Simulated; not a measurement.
# Minibands of ZrSe2/MgBr2 superlattices, part 2 of 5

Aim: gap, minibands and decay constants of ZrSe2/MgBr2 superlattices of several periods. The crystals are ZrSe2 1T layers and MgBr2 1T layers, on a common net of side 3.83 Å (+1.3 % and +0.0 % against typed lattice constants near PBE's). Layer spacings come from each crystal relaxed along the normal on that net, and the joins take the mean spacing. The stacks are then relaxed. The first steps treat the bulk crystals alone.

PBE+D3(BJ) DFT, plane waves, PAW files (the session's first sound run).

So far, gap on the k-mesh (eV): step 3 (band edges, strain 0.0132, crystal ZrSe2 1T layers) 0.135.

## 4. Relaxing along the normal, strain 0, crystal MgBr2 1T layers

This step: PBE+D3(BJ) DFT, plane waves, PAW files.

System of this step: MgBr2. Symmetry: P-3m1, No. 164, trigonal system. The conventional cell has a = 3.830 Å, b = 3.830 Å, c = 6.260 Å, α = 90.00°, β = 90.00°, γ = 120.00°. Nearest to Br lie 3 Mg at 2.67 Å. Nearest to Mg lie 6 Br at 2.67 Å. Farther neighbours and most contacts between anions are not listed.

The crystal is held to the common net and relaxed along the normal.

Contents of input.yaml:

```yaml
crystal:
  lattice:
    - [3.83, 0.0, 0.0]
    - [-1.915, 3.3168772965, 0.0]
    - [0.0, 0.0, 6.26]
  atoms:
    - { symbol: Br, position: [0.3333333333, 0.6666666667, 0.0] }
    - { symbol: Mg, position: [0.0, 0.0, 0.2396166134] }
    - { symbol: Br, position: [0.6666666667, 0.3333333333, 0.4792332268] }
kpoints:
  mp_grid: { grid: [8, 8, 4] }
scf:
  occupations: { method: fixed }
  max_iter: 120
hamiltonian:
  xc: pbe
  dispersion: d3bj
output: {}
relax:
  f_tol: 0.01
  max_steps: 40
  cell: { fix: [a, b, angles] }
```

Run with:

```bash
$ dft run input.yaml --threads 4 --pin off --max-ram 8192MiB --backend cpu --events-out ev --progress --plain --runs-dir out
```

Numbers of over 12 decimals in the logs are rounded to 6 here.

Output:

```text
[...]
Crystal: 3 atoms, lattice volume = 79.525 Å³
Basis set: ecut = 420 eV, 1545 PW (Γ), exchange–correlation on 54×54×90 points (8 copies of the dense FFT grid, shifted against one another)
Bands: 16, of which v1, the nominal top of the filled ones, is band 12 counted from 1 (11 counted from 0)
Symmetry: 12 space group operations
[...]
k-points: 35 of 256
[...]
SCF iter   1: F=—  HF=-7495.428075 eV  |F-HF|=—  |Δ(HF+E_count)|=         —  Δρ=5.04e-4  dr2=1.91e-4  ethr=1.77e-3  ⟨swp⟩=5.7  Hψ=2825  notcnv=0  defer=63
[...]
SCF iter   6: F=-7495.427915 eV  HF=-7495.427915 eV  |F-HF|=7.45e-10  |Δ(HF+E_count)|=   1.97e-8  Δρ=1.15e-6  dr2=1.42e-9  ethr=9.20e-11  ⟨swp⟩=2.7  Hψ=2042  notcnv=0
SCF 1 converged in 6 iterations: F = -7495.427915 eV  dr2 = 1.42e-9
[...]
relax step   1: F+E_penalty+E_count = -7495.42791486 eV  Δ(F+E_penalty+E_count) = +0.000e0 eV  max|allowed force component| = 4.802e-2 eV/Å  Δτ_max = 0.0000 Å  P = +0.044 GPa  Ω = 79.525 Å³  fix = [a, b, alpha, beta, gamma]  reactions: a -0.066, b -0.066 GPa  (6 SCF iters, dr2 threshold 1.00e-7 eV, accepted)
Crystal: 3 atoms, lattice volume = 79.487 Å³
[...]
SCF iter   4: F=-7495.427728 eV  HF=-7495.427728 eV  |F-HF|=1.30e-7  |Δ(HF+E_count)|=   5.39e-7  Δρ=1.26e-5  dr2=1.39e-7  ethr=7.19e-10  ⟨swp⟩=3.9  Hψ=2574  notcnv=0
SCF 2 converged in 4 iterations: F = -7495.427728 eV  dr2 = 1.39e-7
relax step   2: F+E_penalty+E_count = -7495.42772809 eV  Δ(F+E_penalty+E_count) = +1.868e-4 eV  max|allowed force component| = 5.906e-2 eV/Å  Δτ_max = 0.0166 Å  P = -0.297 GPa  Ω = 79.487 Å³  energy of the carried Pulay correction = +2.381e-6 eV  fix = [a, b, alpha, beta, gamma]  (4 SCF iters, dr2 threshold 1.73e-7 eV, rejected (line search))
Crystal: 3 atoms, lattice volume = 79.572 Å³
[...]
SCF iter   7: F=-7495.428263 eV  HF=-7495.428263 eV  |F-HF|=1.27e-11  |Δ(HF+E_count)|=  2.77e-10  Δρ=7.67e-8  dr2=5.05e-12  ethr=1.00e-12  ⟨swp⟩=7.0  Hψ=2746  notcnv=0
SCF 3 converged in 7 iterations: F = -7495.428263 eV  dr2 = 5.05e-12
relax step   3: F+E_penalty+E_count = -7495.42826311 eV  Δ(F+E_penalty+E_count) = -3.482e-4 eV  max|allowed force component| = 8.588e-5 eV/Å  Δτ_max = 0.0065 Å  P = -0.120 GPa  Ω = 79.572 Å³  energy of the carried Pulay correction = -3.005e-6 eV  fix = [a, b, alpha, beta, gamma]  reactions: a -0.188, b -0.188 GPa  (7 SCF iters, accepted)
[...]
SCF iter   1: F=—  HF=-7495.428262 eV  |F-HF|=—  |Δ(HF+E_count)|=         —  Δρ=1.59e-6  dr2=1.09e-9  ethr=7.55e-7  ⟨swp⟩=3.3  Hψ=4328  notcnv=0  defer=70
eigensolver tolerance schedule: the retry pair's looser diagonalisation over-reported the residual by 167049.69 of it (diagonalisation noise at an unbounded share of the residual, at the tolerance the schedule requests for it); recorded, not acted on — ethr = c·dr2/N_el stays at c = 1.0e-1
[...]
SCF iter   2: F=—  HF=-7495.428268 eV  |F-HF|=—  |Δ(HF+E_count)|=   5.52e-6  Δρ=9.61e-7  dr2=4.35e-10  ethr=4.52e-12  ⟨swp⟩=4.5  Hψ=1708  notcnv=0  defer=69
[...]
SCF iter   4: F=-7495.428268 eV  HF=-7495.428268 eV  |F-HF|=1.82e-12  |Δ(HF+E_count)|=  1.73e-11  Δρ=6.63e-8  dr2=1.52e-12  ethr=1.00e-12  ⟨swp⟩=5.5  Hψ=3085  notcnv=0
SCF 4 converged in 4 iterations: F = -7495.428268 eV  dr2 = 1.52e-12
relax step   4: F+E_penalty+E_count = -7495.42826767 eV  Δ(F+E_penalty+E_count) = -4.562e-6 eV  max|allowed force component| = 8.783e-5 eV/Å  Δτ_max = 0.0000 Å  P = -0.120 GPa  Ω = 79.572 Å³  fix = [a, b, alpha, beta, gamma]  reactions: a -0.188, b -0.188 GPa  stress off target by 1.59e-2 GPa on what of the cell is left free  SCF on the basis re-selected at this cell (its energy is not comparable with the rows above)  (4 SCF iters)
basis re-selected at this cell: Δ(F+E_penalty+E_count) = -4.562e-6 eV, ΔP = -0.000 GPa vs the last step (what re-selecting the basis moved, of the pressure what is left beyond the Pulay correction that the steps carried, after the strain that the cell walked since its last selection, with what the two solves' SCF thresholds leave and, on support functions, any second-order correction that the steps lacked; it is no m [...]
SCF converged after 4 iterations
Free energy (F): -7495.428268 eV
[...]
Internal energy: -7495.428268 eV  (E = F + TS)
E sigma→0 (E₀):  -7495.428268 eV
Fermi energy:    2.770685 eV
[...]
--- Forces (eV/Å), atoms counted from 1 ---
  atom   1  Br    -0.00000000    -0.00000000     0.00008783
  atom   2  Mg    -0.00000000     0.00000000     0.00000000
  atom   3  Br     0.00000000     0.00000000    -0.00008783
  max |Σ_I F_I| component: 1.85e-17 eV/Å
--- Stress (GPa, compression-positive) ---
       -0.188138       0.000000      -0.000000
        0.000000      -0.188138      -0.000000
       -0.000000      -0.000000       0.015917
  P = ⅓ Tr σ = -0.1201 GPa (-1.201 kbar)
--- Relaxed structure (3 steps of the walk, 2 accepted, 1 SCFs on fresh bases) ---
[...]
cell:  # Å, volume = 79.5719 Å³
    - [3.830000, 0, 0]
    - [-1.915000, 3.316877, 0]
    - [0, 0, 6.263708]
  atoms:
    - { symbol: Br, position: [0.333333, 0.666667, -0.0010352] }
    - { symbol: Mg, position: [0, 0, 0.239617] }
    - { symbol: Br, position: [0.666667, 0.333333, 0.480268] }
```

Run time: 2.3 s. Hardware: 4 threads of Arm Neoverse V2, shared host; peak memory 0.36 GiB; 8.1 s of CPU time.

Step by step:

```
step  energy less that of the first step (eV)  largest force component (eV/Å)  pressure (GPa)  volume (Å³)
   1                                   0.0000                          0.0480            0.04        79.52
   2                                   0.0002                          0.0591           -0.30        79.49
   3                                  -0.0003                          0.0001           -0.12        79.57
  4*                                  -0.0004                          0.0001           -0.12        79.57
```

Relaxation steps marked * repeat the geometry before them on a plane-wave basis chosen anew for their cell, so energy and pressure can jump there. Relaxation step 2 was tried and not accepted.

The run keeps the 12 symmetry operations that it works with, so distortions that break them were not tested.

```
conventional cell, symmetrised  before  after  change
                         a (Å)   3.830  3.830  +0.0 %
                         b (Å)   3.830  3.830  +0.0 %
                         c (Å)   6.260  6.264  +0.1 %
              volume (Å³/atom)   26.51  26.52  +0.1 %
```

Final coordinates:

```xyz
3
Lattice="3.8300 0.0000 0.0000 -1.9150 3.3169 0.0000 0.0000 0.0000 6.2637" Properties=species:S:1:pos:R:3 pbc="T T T"
Br    0.0000    2.2113   -0.0065
Mg    0.0000    0.0000    1.5009
Br    1.9150    1.1056    3.0083
```

Numbers from this step:

| Item | Value |
| --- | --- |
| free energy | -7495.4283 eV |
| Fermi energy | 2.771 eV |
| pressure | -0.1201 GPa |

The cell grew by 0.1 % in volume. From the first step to the last the energy fell by 0.000 eV, across changes of basis, and the largest move was 0.006 Å (Br1 and 1 other atom alike).

## 5. The bulk crystal and its band edges, strain 0, crystal MgBr2 1T layers

This step: PBE DFT, plane waves, PAW files.

The band edges of the next crystal.

Contents of input.yaml:

```yaml
crystal:
  lattice:
    - [3.83, 0.0, 0.0]
    - [-1.915, 3.3168772965, 0.0]
    - [0.0, 0.0, 6.2637083993]
  atoms:
    - { symbol: Br, position: [0.3333333333, 0.6666666667, -0.0010351986] }
    - { symbol: Mg, position: [0.0, 0.0, 0.2396166134] }
    - { symbol: Br, position: [0.6666666667, 0.3333333333, 0.4802684254] }
kpoints:
  mp_grid: { grid: [8, 8, 4] }
  band_path: { path: [VBM, CBM], npoints: 24 }
scf:
  occupations: { method: fixed }
  max_iter: 120
hamiltonian:
  xc: pbe
output:
  eigenvalues: true
checkpoint:
  write: MgBr2.run
  compress: false
  write_wavefunctions: false
```

Output:

```text
[...]
Crystal: 3 atoms, lattice volume = 79.572 Å³
Basis set: ecut = 420 eV, 1545 PW (Γ)
Bands: 16, of which v1, the nominal top of the filled ones, is band 12 counted from 1 (11 counted from 0)
Symmetry: 12 space group operations
[...]
k-points: 35 of 256
[...]
SCF iter   1: F=—  HF=-7494.645854 eV  |F-HF|=—  |Δ(HF+E_count)|=         —  Δρ=5.13e-4  dr2=1.93e-4  ethr=1.77e-3  ⟨swp⟩=5.7  Hψ=2822  notcnv=0  defer=63
[...]
SCF iter   6: F=-7494.645715 eV  HF=-7494.645715 eV  |F-HF|=7.47e-10  |Δ(HF+E_count)|=   2.25e-8  Δρ=9.91e-7  dr2=9.82e-10  ethr=1.37e-10  ⟨swp⟩=5.7  Hψ=2510  notcnv=0
SCF 1 converged in 6 iterations: F = -7494.645715 eV  dr2 = 9.82e-10
[...]
SCF converged after 6 iterations
Free energy (F): -7494.645715 eV
[...]
Internal energy: -7494.645715 eV  (E = F + TS)
E sigma→0 (E₀):  -7494.645715 eV
Fermi energy:    2.770703 eV
[...]
--- Band table (eV; the first three rows and the last of 35) ---
  k-point 0: bands = [... 8 lower, 2.1939, 2.6044, 2.6044, 2.7707, 7.1047, 8.6889, 11.6299, 11.6299]
  k-point 1: bands = [... 8 lower, 2.2312, 2.2312, 2.5648, 2.5648, 7.6843, 8.7249, 11.5301, 11.5301]
  k-point 2: bands = [... 8 lower, 2.2807, 2.2807, 2.5132, 2.5132, 8.3115, 8.6915, 11.4501, 11.4501]
  k-point 34: bands = [... 8 lower, 0.3303, 0.8465, 2.1699, 2.2347, 9.1654, 10.0963, 10.3697, 12.1469]
```

Elapsed: 1.6 s, on 4 threads; peak memory 0.33 GiB.

Numbers from this step:

| Property | Result |
| --- | --- |
| free energy | -7494.6457 eV |
| gap on the k-mesh | 4.334 eV |
| gap on path | 4.334 eV, by band count; negative where bands overlap |
| edge places on path | 0, 0 1/A along the path |

Levels at VBM (eV): -3.45, -0.58, -0.58, -0.17, -0.17, 0.00, 4.33, 5.92.

The searched edges give 4.33 eV, as on the mesh.

## 6. Relaxation, stack ZrSe2 9 / MgBr2 3, atomic layers of each crystal 9×3

This step: PBE+D3(BJ) DFT, plane waves, PAW files.

System of this step: ZrSe2 (9) / MgBr2 (3). The cell holds 12 atoms: 6 Se, 3 Zr, 2 Br and 1 Mg. Its edges and angles: a = 3.830 Å, b = 3.830 Å, c = 24.196 Å, α = 90.0°, β = 90.0°, γ = 120.0°. Regions: 0: ZrSe2, 9 atoms (6 Se and 3 Zr); 1: MgBr2, 3 atoms (2 Br and 1 Mg). The structure's axis is c.

The stack is relaxed at a fixed cell, since the spacings at the joins were only estimated. The total length stays as laid.

Contents of input.yaml:

```yaml
crystal:
  lattice:
    - [3.83, 0.0, 0.0]
    - [-1.915, 3.3168772965, 0.0]
    - [0.0, 0.0, 24.1963024319]
  atoms:
    - { symbol: Se, position: [0.3333333333, 0.6666666667, 0.0] }
    - { symbol: Zr, position: [0.0, 0.0, 0.0642582239] }
    - { symbol: Se, position: [0.6666666667, 0.3333333333, 0.1285164478] }
    - { symbol: Se, position: [0.3333333333, 0.6666666667, 0.2470431737] }
    - { symbol: Zr, position: [0.0, 0.0, 0.3113013976] }
    - { symbol: Se, position: [0.6666666667, 0.3333333333, 0.3755596214] }
    - { symbol: Se, position: [0.3333333333, 0.6666666667, 0.4940863474] }
    - { symbol: Zr, position: [0.0, 0.0, 0.5583445712] }
    - { symbol: Se, position: [0.6666666667, 0.3333333333, 0.6226027951] }
    - { symbol: Br, position: [0.3333333333, 0.6666666667, 0.7490037477] }
    - { symbol: Mg, position: [0.0, 0.0, 0.8113013976] }
    - { symbol: Br, position: [0.6666666667, 0.3333333333, 0.8735990474] }
kpoints:
  mp_grid: { grid: [8, 8, 2] }
scf:
  occupations: { method: fixed }
  max_iter: 120
hamiltonian:
  xc: pbe
  dispersion: d3bj
output:
  eigenvalues: false
  forces: true
relax:
  f_tol: 0.02
  max_steps: 40
```

Output:

```text
settings of this run that can trade accuracy for cost: output.eigenvalues: false. Do not mix this run's numbers with those of runs without the same settings; the input reference describes each key
[...]
Crystal: 12 atoms, lattice volume = 307.381 Å³
Basis set: ecut = 420 eV, 5973 PW (Γ), exchange–correlation on 54×54×324 points (8 copies of the dense FFT grid, shifted against one another)
Bands: 94, of which v1, the nominal top of the filled ones, is band 78 counted from 1 (77 counted from 0)
Symmetry: 12 space group operations
[...]
k-points: 20 of 128
[...]
SCF iter   1: F=—  HF=-52876.924573 eV  |F-HF|=—  |Δ(HF+E_count)|=         —  Δρ=1.20e-3  dr2=3.81e-2  ethr=1.77e-3  ⟨swp⟩=4.9  Hψ=6255  notcnv=0  defer=231
[...]
SCF iter   6: F=-52876.917053 eV  HF=-52876.917054 eV  |F-HF|=3.69e-7  |Δ(HF+E_count)|=   1.41e-6  Δρ=3.11e-5  dr2=4.67e-6  ethr=6.41e-9  ⟨swp⟩=5.0  Hψ=6868  notcnv=0
SCF 1 converged in 6 iterations: F = -52876.917053 eV  dr2 = 4.67e-6
[...]
relax step   1: F+E_penalty+E_count = -52876.91705316 eV  Δ(F+E_penalty+E_count) = +0.000e0 eV  max|allowed force component| = 3.070e-2 eV/Å  Δτ_max = 0.0000 Å  (6 SCF iters, dr2 threshold 1.00e-5 eV, accepted)
[...]
SCF iter   8: F=-52876.915422 eV  HF=-52876.915422 eV  |F-HF|=3.68e-9  |Δ(HF+E_count)|=   3.55e-7  Δρ=3.97e-6  dr2=8.97e-8  ethr=6.41e-11  ⟨swp⟩=3.4  Hψ=7967  notcnv=0
SCF 2 converged in 8 iterations: F = -52876.915422 eV  dr2 = 8.97e-8
relax step   2: F+E_penalty+E_count = -52876.91542211 eV  Δ(F+E_penalty+E_count) = +1.631e-3 eV  max|allowed force component| = 5.672e-2 eV/Å  Δτ_max = 0.0484 Å  (8 SCF iters, rejected (line search))
SCF iter   1: F=—  HF=-52876.922713 eV  |F-HF|=—  |Δ(HF+E_count)|=         —  Δρ=2.50e-3  dr2=3.95e-2  ethr=2.50e-4  ⟨swp⟩=3.5  Hψ=2946  notcnv=0  defer=260
[...]
SCF iter   8: F=-52876.917335 eV  HF=-52876.917335 eV  |F-HF|=1.44e-8  |Δ(HF+E_count)|=   1.30e-7  Δρ=2.77e-6  dr2=5.20e-8  ethr=6.41e-11  ⟨swp⟩=3.0  Hψ=7856  notcnv=0
SCF 3 converged in 8 iterations: F = -52876.917335 eV  dr2 = 5.20e-8
relax step   3: F+E_penalty+E_count = -52876.91733541 eV  Δ(F+E_penalty+E_count) = -2.823e-4 eV  max|allowed force component| = 3.175e-3 eV/Å  Δτ_max = 0.0128 Å  (8 SCF iters, accepted)
SCF converged after 8 iterations
Free energy (F): -52876.917335 eV
[...]
Internal energy: -52876.917335 eV  (E = F + TS)
E sigma→0 (E₀):  -52876.917335 eV
Fermi energy:    7.797046 eV
[...]
--- Forces (eV/Å), atoms counted from 1 ---
  atom   1  Se     0.00000000     0.00000000    -0.00002685
  atom   2  Zr     0.00000000    -0.00000000    -0.00274528
  atom   3  Se    -0.00000000     0.00000000     0.00129473
  atom   4  Se     0.00000000     0.00000000     0.00234107
  atom   5  Zr     0.00000000     0.00000000     0.00000000
  atom   6  Se     0.00000000    -0.00000000    -0.00234107
  atom   7  Se     0.00000000     0.00000000    -0.00129473
  atom   8  Zr     0.00000000     0.00000000     0.00274528
  atom   9  Se     0.00000000     0.00000000     0.00002685
  atom  10  Br    -0.00000000    -0.00000000     0.00317521
  atom  11  Mg     0.00000000    -0.00000000     0.00000000
  atom  12  Br    -0.00000000     0.00000000    -0.00317521
  max |Σ_I F_I| component: 3.01e-17 eV/Å
--- Relaxed structure (3 steps of the walk, 2 accepted, 0 SCFs on fresh bases) ---
  F+E_penalty+E_count = -52876.91733541 eV   max|allowed force component| = 3.175e-3 eV/Å
  atoms:
    - { symbol: Se, position: [0.333333, 0.666667, 0.000528702] }
    - { symbol: Zr, position: [0, 0, 0.064717] }
    - { symbol: Se, position: [0.666667, 0.333333, 0.128984] }
    - { symbol: Se, position: [0.333333, 0.666667, 0.247057] }
    - { symbol: Zr, position: [0, 0, 0.311301] }
    - { symbol: Se, position: [0.666667, 0.333333, 0.375546] }
    - { symbol: Se, position: [0.333333, 0.666667, 0.493619] }
    - { symbol: Zr, position: [0, 0, 0.557886] }
    - { symbol: Se, position: [0.666667, 0.333333, 0.622074] }
    - { symbol: Br, position: [0.333333, 0.666667, 0.749145] }
    - { symbol: Mg, position: [0, 0, 0.811301] }
    - { symbol: Br, position: [0.666667, 0.333333, 0.873458] }
[...]
```

It took 21 s on 4 threads; peak memory 1.1 GiB.

Relaxation path:

```
step  energy less that of the first step (eV)  largest force component (eV/Å)
   1                                   0.0000                          0.0307
   2                                   0.0016                          0.0567
   3                                  -0.0003                          0.0032
```

Relaxation step 2 was tried and not accepted.

The run keeps the 12 symmetry operations that it works with, so distortions that break them were not tested.

The atoms that moved most (Å):

```
atom     dx     dy      dz  length
 Se1  0.000  0.000   0.013   0.013
 Se9  0.000  0.000  -0.013   0.013
 Se7  0.000  0.000  -0.011   0.011
 Se3  0.000  0.000   0.011   0.011
 Zr2  0.000  0.000   0.011   0.011
 Zr8  0.000  0.000  -0.011   0.011
```

The relaxed structure:

```cif
data_structure
_symmetry_space_group_name_H-M 'P 1'
_symmetry_Int_Tables_number 1
_cell_length_a 3.8300
_cell_length_b 3.8300
_cell_length_c 24.1963
_cell_angle_alpha 90.000
_cell_angle_beta 90.000
_cell_angle_gamma 120.000
_cell_volume 307.38
loop_
_atom_site_label
_atom_site_type_symbol
_atom_site_fract_x
_atom_site_fract_y
_atom_site_fract_z
_atom_site_occupancy
Se1 Se 0.33333 0.66667 0.00053 1
Zr2 Zr 0.00000 0.00000 0.06472 1
Se3 Se 0.66667 0.33333 0.12898 1
Se4 Se 0.33333 0.66667 0.24706 1
Zr5 Zr 0.00000 0.00000 0.31130 1
Se6 Se 0.66667 0.33333 0.37555 1
Se7 Se 0.33333 0.66667 0.49362 1
Zr8 Zr 0.00000 0.00000 0.55789 1
Se9 Se 0.66667 0.33333 0.62207 1
Br10 Br 0.33333 0.66667 0.74914 1
Mg11 Mg 0.00000 0.00000 0.81130 1
Br12 Br 0.66667 0.33333 0.87346 1
```

This step gave:

```
free energy  : -52876.9173 eV
Fermi energy : 7.797 eV
```

The largest force component on a free atom ends at 0.0032 eV/Å.

[end of part 2 of 5]

[Logs are printed without paths, hosts, clocks, repeated set-up lines and the standing remarks that a program may print on its own settings, such as how far it seeks lower states.]

[Hosts, paths, dates, database ids (printed as entryN), source tags and the programs' standing remarks are cut or masked in the printed files.]
